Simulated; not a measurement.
# Simulated STM of Cr monolayer on Mo(100), started antiferromagnetic, part 2 of 2

Aim: Tersoff-Hamann images and vacuum spectra of Cr monolayer on Mo(100), started antiferromagnetic.

Plane-wave DFT, PBE, built-in PAW (the session's first sound run).

So far, work function, upper face (eV): step 2 (relaxing the slab) 4.00.

In doubt: warnings of the run leave room for a lower electronic state (steps 3, 4), so energies may not be the lowest and differences between runs may mislead.

### 3. Band densities for the images (continued)

Table of local density of states 4 A over the top atom by energy, zero at the Fermi level; values in e/(Å³ eV):

| energy (eV) | mean over the cell | over the first top atom | over the second top atom | over Cr (atom 11) | over Mo (atom 9) |
| --- | --- | --- | --- | --- | --- |
| -1.90 | 2.9e-6 | 2.7e-6 | 2.7e-6 | 2.7e-6 | 3.1e-6 |
| -1.70 | 7.5e-6 | 7.0e-6 | 7.0e-6 | 7.0e-6 | 8.1e-6 |
| -1.50 | 1.6e-5 | 1.6e-5 | 1.6e-5 | 1.6e-5 | 1.6e-5 |
| -1.30 | 1.5e-5 | 1.4e-5 | 1.4e-5 | 1.4e-5 | 1.7e-5 |
| -1.10 | 2.8e-5 | 2.4e-5 | 2.4e-5 | 2.4e-5 | 3.1e-5 |
| -0.90 | 3.4e-5 | 3.1e-5 | 3.1e-5 | 3.1e-5 | 3.7e-5 |
| -0.70 | 3.2e-5 | 2.9e-5 | 2.9e-5 | 2.9e-5 | 3.4e-5 |
| -0.50 | 3.5e-5 | 3.2e-5 | 3.1e-5 | 3.2e-5 | 3.7e-5 |
| -0.30 | 2.0e-4 | 2.0e-4 | 2.0e-4 | 2.0e-4 | 1.9e-4 |
| -0.10 | 3.9e-5 | 3.1e-5 | 3.1e-5 | 3.1e-5 | 4.6e-5 |
| -0.03 | 3.1e-5 | 2.2e-5 | 2.1e-5 | 2.2e-5 | 4.0e-5 |
| 0.03 | 5.0e-5 | 4.9e-5 | 4.9e-5 | 4.9e-5 | 4.9e-5 |
| 0.10 | 1.9e-4 | 2.1e-4 | 2.1e-4 | 2.1e-4 | 1.8e-4 |
| 0.30 | 1.1e-4 | 1.2e-4 | 1.2e-4 | 1.2e-4 | 1.0e-4 |
| 0.50 | 1.4e-4 | 1.7e-4 | 1.7e-4 | 1.7e-4 | 1.2e-4 |
| 0.70 | 1.0e-4 | 1.1e-4 | 1.1e-4 | 1.1e-4 | 9.2e-5 |
| 0.90 | 2.2e-4 | 2.5e-4 | 2.4e-4 | 2.5e-4 | 2.0e-4 |
| 1.10 | 1.5e-4 | 1.7e-4 | 1.7e-4 | 1.7e-4 | 1.4e-4 |
| 1.30 | 2.3e-4 | 2.5e-4 | 2.5e-4 | 2.5e-4 | 2.1e-4 |
| 1.50 | 2.0e-4 | 2.3e-4 | 2.3e-4 | 2.3e-4 | 1.8e-4 |
| 1.70 | 2.1e-4 | 2.3e-4 | 2.3e-4 | 2.3e-4 | 1.9e-4 |
| 1.90 | 4.2e-4 | 4.9e-4 | 4.9e-4 | 4.9e-4 | 3.5e-4 |

The spin polarisation of the vacuum states at 4 A by energy, zero at the Fermi level:

```
energy (eV)  mean over the cell  over the first top atom  over the second top atom  over Cr (atom 11)  over Mo (atom 9)
      -1.90            -0.00121                    0.208                    -0.211              0.208           -7.2e-4
      -1.70            -0.00156                    0.307                    -0.310              0.307          -0.00144
      -1.50            -0.00307                    0.329                    -0.335              0.329          -0.00351
      -1.30             0.00360                   0.0376                   -0.0313             0.0376           0.00388
      -1.10             -2.6e-4                   -0.270                     0.269             -0.270           -2.0e-4
      -0.90              4.4e-4                   -0.197                     0.197             -0.197            6.5e-4
      -0.70             -4.6e-4                    0.169                    -0.170              0.169           -3.4e-4
      -0.50             -0.0176                    0.114                    -0.147              0.114           -0.0192
      -0.30             0.00316                    0.235                    -0.229              0.235           0.00380
      -0.10             -0.0159                    0.319                    -0.318              0.319           -0.0258
      -0.03             -0.0928                   0.0737                    -0.102             0.0737            -0.129
       0.03              0.0530                    0.338                    -0.337              0.338             0.101
       0.10             0.00545                    0.494                    -0.491              0.494           0.00911
       0.30             -9.7e-4                    0.534                    -0.535              0.534           -8.2e-4
       0.50              6.7e-5                    0.626                    -0.627              0.626           -7.3e-5
       0.70            -0.00422                  -0.0270                    0.0189            -0.0270          -0.00437
       0.90             -0.0135                   -0.167                     0.141             -0.167           -0.0133
       1.10              0.0200                   -0.161                     0.200             -0.161            0.0196
       1.30             -0.0130                   -0.285                     0.261             -0.285           -0.0127
       1.50              0.0170                   -0.304                     0.334             -0.304            0.0179
       1.70             0.00121                   -0.515                     0.517             -0.515           0.00140
       1.90             0.00286                   -0.521                     0.525             -0.521           0.00329
```

States from -1.2 to 0 eV. Table of planar mean of the window's density by height over the top atom:

```
height over the top atom (Å)  planar mean of the window's density (e/Å³)
                        1.50                                      0.0136
                        1.75                                     0.00828
                        2.00                                     0.00497
                        2.25                                     0.00297
                        2.50                                     0.00176
                        2.75                                     0.00105
                        3.00                                      6.2e-4
                        3.25                                      3.6e-4
                        3.50                                      2.1e-4
                        3.75                                      1.3e-4
                        4.00                                      7.3e-5
                        4.25                                      4.3e-5
                        4.50                                      2.5e-5
                        4.75                                      1.4e-5
                        5.00                                      8.3e-6
                        5.25                                      4.8e-6
                        5.50                                      2.7e-6
                        5.75                                      1.6e-6
                        6.00                                      9.1e-7
                        6.25                                      5.2e-7
                        6.50                                      3.0e-7
                        6.75                                      1.7e-7
                        7.00                                      1.0e-7
```

Projected DOS per atom over height of the atomic layer and energy from the Fermi level. Layers: Mo2 Mo2 Mo2 Mo2 Mo2 Cr2 from below.

Ten even steps from '0' (0.16 states/eV) to '9' (3.05 states/eV), each cell a mean:
```
134444
335569
855535
644323
322124
411125
401129
812217
921216
311215
413324
434335
433344
343265
453342
365553
353353
344441
133330
034430
024420
012110
```
Columns: height of the atomic layer (Å) from 8.5 to 16.1 (not evenly spaced); rows upwards: energy from the Fermi level (eV) from -4.97 to 2.31.

Site moment by atom:

```
atom  site moment (μB)
 Mo1              0.00
 Mo2              0.00
 Mo3              0.02
 Mo4             -0.02
 Mo5              0.00
 Mo6              0.00
 Mo7              0.02
 Mo8             -0.02
 Mo9              0.00
Mo10              0.00
Cr11              1.49
Cr12             -1.50
```

Spin density in the ca plane at fractional y = 0.000, with atoms of Mo and Cr within 0.2 Å of it.

Ten even steps from '0' (0.0 e/Å³) to '9' (1.9 e/Å³), each cell a mean:
```
00000000000000000000002663100000000000000000
00000000000000000000000111000000000000000000
00000000000000000000000000000000000000000000
00000000000000000000000000000000000000000000
00000000000000000000000000000000000000000000
00000000000000000000000000000000000000000000
00000000000000000000000000000000000000000000
00000000000000000000000000000000000000000000
00000000000000000000000000000000000000000000
00000000000000000000000000000000000000000000
00000000000000000000001332000000000000000000
00000000000000000000003894100000000000000000
```
Columns run along c (16.0 Å, from fractional 0.30 to 0.95 of the cell), rows up along a (4.5 Å). Atoms in or near the plane, at fractional coordinates: Mo at (0.34, 0.50), Mo at (0.41, 0.00), Mo at (0.47, 0.50), Mo at (0.53, 0.00), Mo at (0.60, 0.50), Cr at (0.65, 0.00).

Band density in the ca plane at fractional y = 0.000, with atoms of Mo and Cr within 0.2 Å of it.

Ten steps, logarithmic in the rise over the least value, from '0' (0.000 Å⁻³) to '9' (0.075 Å⁻³), each cell a mean:
```
11111245431012455532236997310000000000000000
12222345431113444432225665310000000000000000
23333333321223332211223443210000000000000000
35565432112333332112332222210000000000000000
45677531124444333223443222110000000000000000
45676531135544333234443222110000000000000000
45777531135544333233443222110000000000000000
45676531123444332223443222210000000000000000
34444332222223332111233333210000000000000000
22222344421123443321224554310000000000000000
11112345531112455542235886410000000000000000
11111134431012455532236997310000000000000000
```
Columns run along c (16.0 Å, from fractional 0.30 to 0.95 of the cell), rows up along a (4.5 Å). Atoms in or near the plane, at fractional coordinates: Mo at (0.34, 0.50), Mo at (0.41, 0.00), Mo at (0.47, 0.50), Mo at (0.53, 0.00), Mo at (0.60, 0.50), Cr at (0.65, 0.00).

Band density in the ca plane at fractional y = 0.000, with atoms of Mo and Cr within 0.2 Å of it.

Ten steps, logarithmic in the rise over the least value, from '0' (0.00 × 1e-1 Å⁻³) to '9' (8.85 × 1e-1 Å⁻³), each cell a mean:
```
11111234431112445431136997421000000000000000
11222334321112444421124675321000000000000000
23333332211222333211123443211000000000000000
34555431112333322112233322110000000000000000
35677531124444322123443222110000000000000000
35676421124444321124443221110000000000000000
35676521124444321124443221110000000000000000
35666531113443322123333222110000000000000000
33444432111233332211223332211000000000000000
22223333321122344321124554311000000000000000
11112244431112455431125886421000000000000000
11111134421112344431137997421000000000000000
```
Columns run along c (16.0 Å, from fractional 0.30 to 0.95 of the cell), rows up along a (4.5 Å). Atoms in or near the plane, at fractional coordinates: Mo at (0.34, 0.50), Mo at (0.41, 0.00), Mo at (0.47, 0.50), Mo at (0.53, 0.00), Mo at (0.60, 0.50), Cr at (0.65, 0.00).

By hand: a state at energy E under a flat barrier decays with κ = 0.512 √(barrier in eV) Å⁻¹. For the window at +0.05 V the mean barrier is 3.97 − (+0.03) = 3.94 eV, so κ = 1.02 Å⁻¹ for states at the zone centre; the fit gives 1.07 Å⁻¹. It is larger, as for states with momentum along the surface, which decay faster.

Over the biases and setpoints the corrugation runs from 0.0035 to 0.35 Å.

### 4. A changed input

A run with a changed input: it repeats the earlier run that gave the images with kpoints.mp_grid.grid from [14, 14, 1] to [4, 4, 1]; its output block differs too.

input.yaml

```yaml
crystal:
  lattice:
    - [4.4547727215, 0.0, 0.0]
    - [0.0, 4.4547727215, 0.0]
    - [0.0, 0.0, 24.7829545455]
  atoms:
    - { symbol: Mo, position: [0.0, 0.5, 0.3429776698] }
    - { symbol: Mo, position: [0.5, 0.0, 0.3429776698] }
    - { symbol: Mo, position: [0.0, 0.0, 0.4065294145] }
    - { symbol: Mo, position: [0.5, 0.5, 0.4065294145] }
    - { symbol: Mo, position: [0.0, 0.5, 0.4705996609] }
    - { symbol: Mo, position: [0.5, 0.0, 0.4705996609] }
    - { symbol: Mo, position: [0.0, 0.0, 0.5330680161] }
    - { symbol: Mo, position: [0.5, 0.5, 0.5330679226] }
    - { symbol: Mo, position: [0.0, 0.5, 0.5993778402] }
    - { symbol: Mo, position: [0.5, 0.0, 0.5993778402] }
    - { symbol: Cr, position: [0.0, 0.0, 0.6487643602], spin: 3.0 }
    - { symbol: Cr, position: [0.5, 0.5, 0.6487659678], spin: -3.0 }
magnetization:
  spin_polarized: true
kpoints:
  mp_grid: { grid: [4, 4, 1] }
hamiltonian:
  xc: pbe
scf:
  occupations: { method: fermi_dirac, width: 0.05 }
  convergence: { dr2_threshold: 1.0e-09 }
  n_extra_bands: 25
efield:
  axis: 3
  dipole_correction: true
  ramp_position: 0.97
  ramp_width: 0.06
output:
  band_densities: [{ e_range: [-0.4, 0] }, { e_range: [0, 0.4] }]
  write_potential: true
  write_density: true
  volumetric_format: npy
```

The run is started by

```
$ dft run input.yaml --threads 4 --pin off --max-ram 6144MiB --backend cpu --events-out ev --progress --plain --runs-dir out
```

Elapsed: 9.7 min, on 4 threads of Arm Neoverse N1, shared host; peak memory 2.1 GiB.

```csv
quantity,this run,earlier run,difference
"work function, upper face (eV)",4.028,3.969,0.059
"work function, lower face (eV)",3.901,3.902,-9.2e-4
dipole along the normal (e·Å),-0.01393,-0.007309,-0.0066
total moment (μB),-2.91e-4,-0.007290,0.0070
decay constant at -0.4 V (Å⁻¹),1.034,1.032,0.0014
"corrugation at -0.4 V, setpoint from 3.5 Å (Å)",0.05138,0.003477,0.048
"corrugation at -0.4 V, setpoint from 3.5 Å, polarised tip (Å)",0.1365,0.1202,0.016
decay constant at +0.4 V (Å⁻¹),1.050,1.031,0.019
"corrugation at +0.4 V, setpoint from 3.5 Å (Å)",0.07722,0.1309,-0.054
```

What moves beyond 0.01 in its unit (for the dipole 0.5 % and 5e-5 e·Å, for corrugations under 0.1 Å a tenth of their size): dipole along the normal (-0.00663 e·Å), corrugation at -0.4 V, setpoint from 3.5 Å (+0.0479 Å), work function, upper face (+0.0595 eV), corrugation at +0.4 V, setpoint from 3.5 Å (-0.0537 Å) and decay constant at +0.4 V (+0.0189 Å⁻¹), among others.

The change shows in the results, which are not taken further.

### 5. A changed input

An input spoilt on purpose, to show how the run answers: it repeats the earlier run that gave the images with kpoints.mp_grid.grid from [14, 14, 1] to [1, 1, 1], and scf.max_iter set to 100; its output block differs too.

input.yaml, as its differences from that of step 4:

```diff
@@ -21,3 +21,3 @@
 kpoints:
-  mp_grid: { grid: [4, 4, 1] }
+  mp_grid: { grid: [1, 1, 1] }
 hamiltonian:
@@ -28,2 +28,3 @@
   n_extra_bands: 25
+  max_iter: 100
 efield:
```

It took 35 s on 4 threads; peak memory 0.73 GiB; 2.2 min of CPU time.

```
                      quantity   this run  earlier run  difference
work function, upper face (eV)      5.116        3.969         1.1
work function, lower face (eV)      5.026        3.902         1.1
 dipole along the normal (e·Å)  -0.009869    -0.007309     -0.0026
             total moment (μB)     -1.163    -0.007290        -1.2
decay constant at -0.4 V (Å⁻¹)      1.792        1.032        0.76
decay constant at +0.4 V (Å⁻¹)      1.732        1.031        0.70
```

What moves beyond 0.01 in its unit (for the dipole 0.5 % and 5e-5 e·Å): work function, upper face (+1.15 eV), work function, lower face (+1.12 eV), decay constant at -0.4 V (+0.76 Å⁻¹), decay constant at +0.4 V (+0.701 Å⁻¹) and total moment (-1.16 μB), among others.

The fault (one k-point for a small cell) shows in the results, which are not taken further.

### 6. Outcome

```json
{"work function": "3.97 eV", "filled states, sample bias -0.05 V, setpoint the mean density at 3.5 Å": "corrugation 0.35 Å, highest over Mo", "filled states, sample bias -0.4 V, setpoint the mean density at 3.5 Å": "corrugation 0.0035 Å, too flat to name a site", "filled states, sample bias -1.2 V, setpoint the mean density at 3.5 Å": "corrugation 0.040 Å, highest over Mo", "empty states, sample bias +0.05 V, setpoint the mean density at 3.5 Å": "corrugation 0.021 Å, highest 1.5 Å off the nearest upper atom (Cr)", "empty states, sample bias +0.4 V, setpoint the mean density at 3.5 Å": "corrugation 0.13 Å, highest over Cr", "empty states, sample bias +1.2 V, setpoint the mean density at 3.5 Å": "corrugation 0.17 Å, highest over Cr"}
```

What this shows: The bright spots lie over Mo in the filled states and over a site between the upper atoms or, by bias and height, over Cr in the empty states, with corrugations from 0.0035 to 0.35 Å. Between 3 and 5 Å the density falls as exp(−2κz) with κ from 0.97 to 1.14 Å⁻¹, so the current drops by a factor of 7.0 to 9.8 per ångström. A spin-polarised tip changes the corrugation; over all biases run the largest change is from 0.0035 to 0.12 Å. Atoms of opposite moment, alike to a plain tip, then look different. Windows of 0.1 eV or less hold few states of the mesh, so their images are sensitive to sampling. The Tersoff-Hamann model takes an s-wave tip and leaves out forces between tip and sample. The in-plane cell was held at the value typed in, not relaxed. The program found another magnetic order that lies lower in at least one run, so the order shown is not the ground state. Spin-orbit coupling is left out, which matters for the bands of elements this heavy. The program flags that a lower electronic or magnetic state may exist in some of these runs, so differences between them are in doubt.

[Logs are printed without paths, hosts, clocks, repeated set-up lines and the standing remarks that a program may print on its own settings, such as how far it seeks lower states.]

[Hosts, paths, dates, database ids (printed as entryN), source tags and the programs' standing remarks are cut or masked in the printed files.]
